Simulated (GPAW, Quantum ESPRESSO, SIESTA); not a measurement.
## C(111) slab, H on both faces (192 atoms): runs against a plane-wave reference

The cell holds 192 atoms: 160 C and 32 H. Cell: a = 10.089 Å, b = 10.089 Å, c = 22.932 Å, α = 90.0°, β = 90.0°, γ = 120.0°. It derives from C (diamond-structure). Diamond-structure C (a = 3.567 Å), (111) slab of 10 atomic planes, 4 x 4 surface cells, H on the broken bonds of both faces, 12 Å of vacuum; displaced by a Gaussian of 0.02 Å. Then every atom was moved at random, 0.02 Å r.m.s. a Cartesian component (hydrogen 0.6 of that). Regions: slab, 160 atoms (160 C); hydrogen, 32 atoms (32 H). Vacuum lies along c.

Geometry: as in the input.

The reference, a calculation:

* method: Kohn-Sham DFT, PBE, SSSP efficiency 1.3.0 pseudopotentials, plane waves (Quantum ESPRESSO 7.5); sssp-pbe-1.3.0-efficiency, cutoffs 60/480 Ry, Γ point
* r.m.s. force component: 1.358 eV/Å
* longest force: 5.389 eV/Å
* gap (highest filled to lowest empty level): 2.528 eV
* time: 13 min on 4 MPI ranks of Arm Neoverse V1, shared host
* CPU time: 51 min

**Question.** The same geometry is run in other programs. How far does each lie from the reference?
- GPAW PBE, LCAO szp(dzp), h 0.2 Å (GPAW 26.7.0; 2 MPI ranks)
- GPAW RPBE, LCAO dzp, h 0.2 Å (GPAW 26.7.0; 4 MPI ranks)
- QE PBE+D3(BJ), sssp-1.3.0-efficiency, 60/480 Ry (Quantum ESPRESSO 7.5; 4 MPI ranks)
- SIESTA PBE, SZP, shift 0.01 Ry, mesh 300 Ry (SIESTA 5.4.2; 2 MPI ranks)
- SIESTA vdW-DF2, PBE potentials, DZP, shift 0.01 Ry, mesh 300 Ry (SIESTA 5.4.2; 4 MPI ranks)
- GPAW PBE, LCAO dzp, h 0.2 Å (GPAW 26.7.0; 4 MPI ranks)
- QE PBE, sg15-1.2, 80/320 Ry (Quantum ESPRESSO 7.5; 1 thread)
- SIESTA PBE, DZP, shift 0.01 Ry, mesh 300 Ry (SIESTA 5.4.2; 4 MPI ranks)
- SIESTA PBE, DZ, shift 0.01 Ry, mesh 300 Ry (SIESTA 5.4.2; 2 MPI ranks)

Differences are against the plane-wave reference, forces as r.m.s. over components; share is that over the reference's r.m.s. force, slope the least-squares factor from reference forces to these. Total energies of different programs have different zeros and aren't compared.

| run | Δ force, r.m.s. (meV/Å) | share (%) | slope | Δ gap (eV) | cores | CPU time | memory (GiB) |
| --- | --- | --- | --- | --- | --- | --- | --- |
| reference | - | - | - | - | 4 | 51 min | 12 |
| GPAW PBE, LCAO szp(dzp), h 0.2 Å (coarse) | 567 | 41.7 | 1.164 | 2.50 | 2 | - | - |
| GPAW RPBE, LCAO dzp, h 0.2 Å | 137 | 10.1 | 1.061 | 1.76 | 4 | - | - |
| QE PBE+D3(BJ), sssp-1.3.0-efficiency, 60/480 Ry | 20.2 | 1.49 | 1.001 | 0 | 4 | 51 min | 12 |
| SIESTA PBE, SZP, shift 0.01 Ry, mesh 300 Ry (coarse) | 580 | 42.7 | 1.209 | 2.37 | 2 | - | - |
| SIESTA vdW-DF2, PBE potentials, DZP, shift 0.01 Ry, mesh 300 Ry | 181 | 13.4 | 1.063 | 1.87 | 4 | - | - |
| GPAW PBE, LCAO dzp, h 0.2 Å | 146 | 10.8 | 1.062 | 1.73 | 4 | - | - |
| QE PBE, sg15-1.2, 80/320 Ry | 14.7 | 1.08 | 0.995 | 0.0368 | 1 | 57 min | 4.8 |
| SIESTA PBE, DZP, shift 0.01 Ry, mesh 300 Ry | 170 | 12.6 | 1.079 | 1.88 | 4 | - | - |
| SIESTA PBE, DZ, shift 0.01 Ry, mesh 300 Ry (coarse) | 186 | 13.7 | 1.109 | 2.58 | 2 | - | - |

Rows marked coarse were listed beforehand as settings not expected to be converged; some can still land near the reference.

CPU time is summed over cores on a shared host, where runs went side by side, so it is rough. Memory under MPI is the largest rank's times the ranks.

PBE on plane waves or a grid with other potentials, cutoffs or grids, coarse settings apart, differs from the reference by 1.1 % (QE PBE, sg15-1.2, 80/320 Ry) of the r.m.s. force; this holds the reference's own error, so differences of a few per cent don't tell which side is nearer the exact PBE result. The PBE runs in local orbitals, coarse settings apart, differ by 11 % (GPAW PBE, LCAO dzp, h 0.2 Å) to 13 % (SIESTA PBE, DZP, shift 0.01 Ry, mesh 300 Ry); basis, grid and potentials can all enter. In the reference's own program, potentials and cutoffs, a change of model alone moves forces by 1.5 % (QE PBE+D3(BJ), sssp-1.3.0-efficiency, 60/480 Ry). Other rows with another functional or a dispersion term differ by 10 % (GPAW RPBE, LCAO dzp, h 0.2 Å) to 13 % (SIESTA vdW-DF2, PBE potentials, DZP, shift 0.01 Ry, mesh 300 Ry), which mixes the change of model with differences of basis and potentials, some of them made for another functional. The electronic-structure runs sample only Γ, in a cell whose shortest periodic width is 9 Å.

[Hosts, paths, dates, database ids (printed as entryN), source tags and the programs' standing remarks are cut or masked in the printed files.]
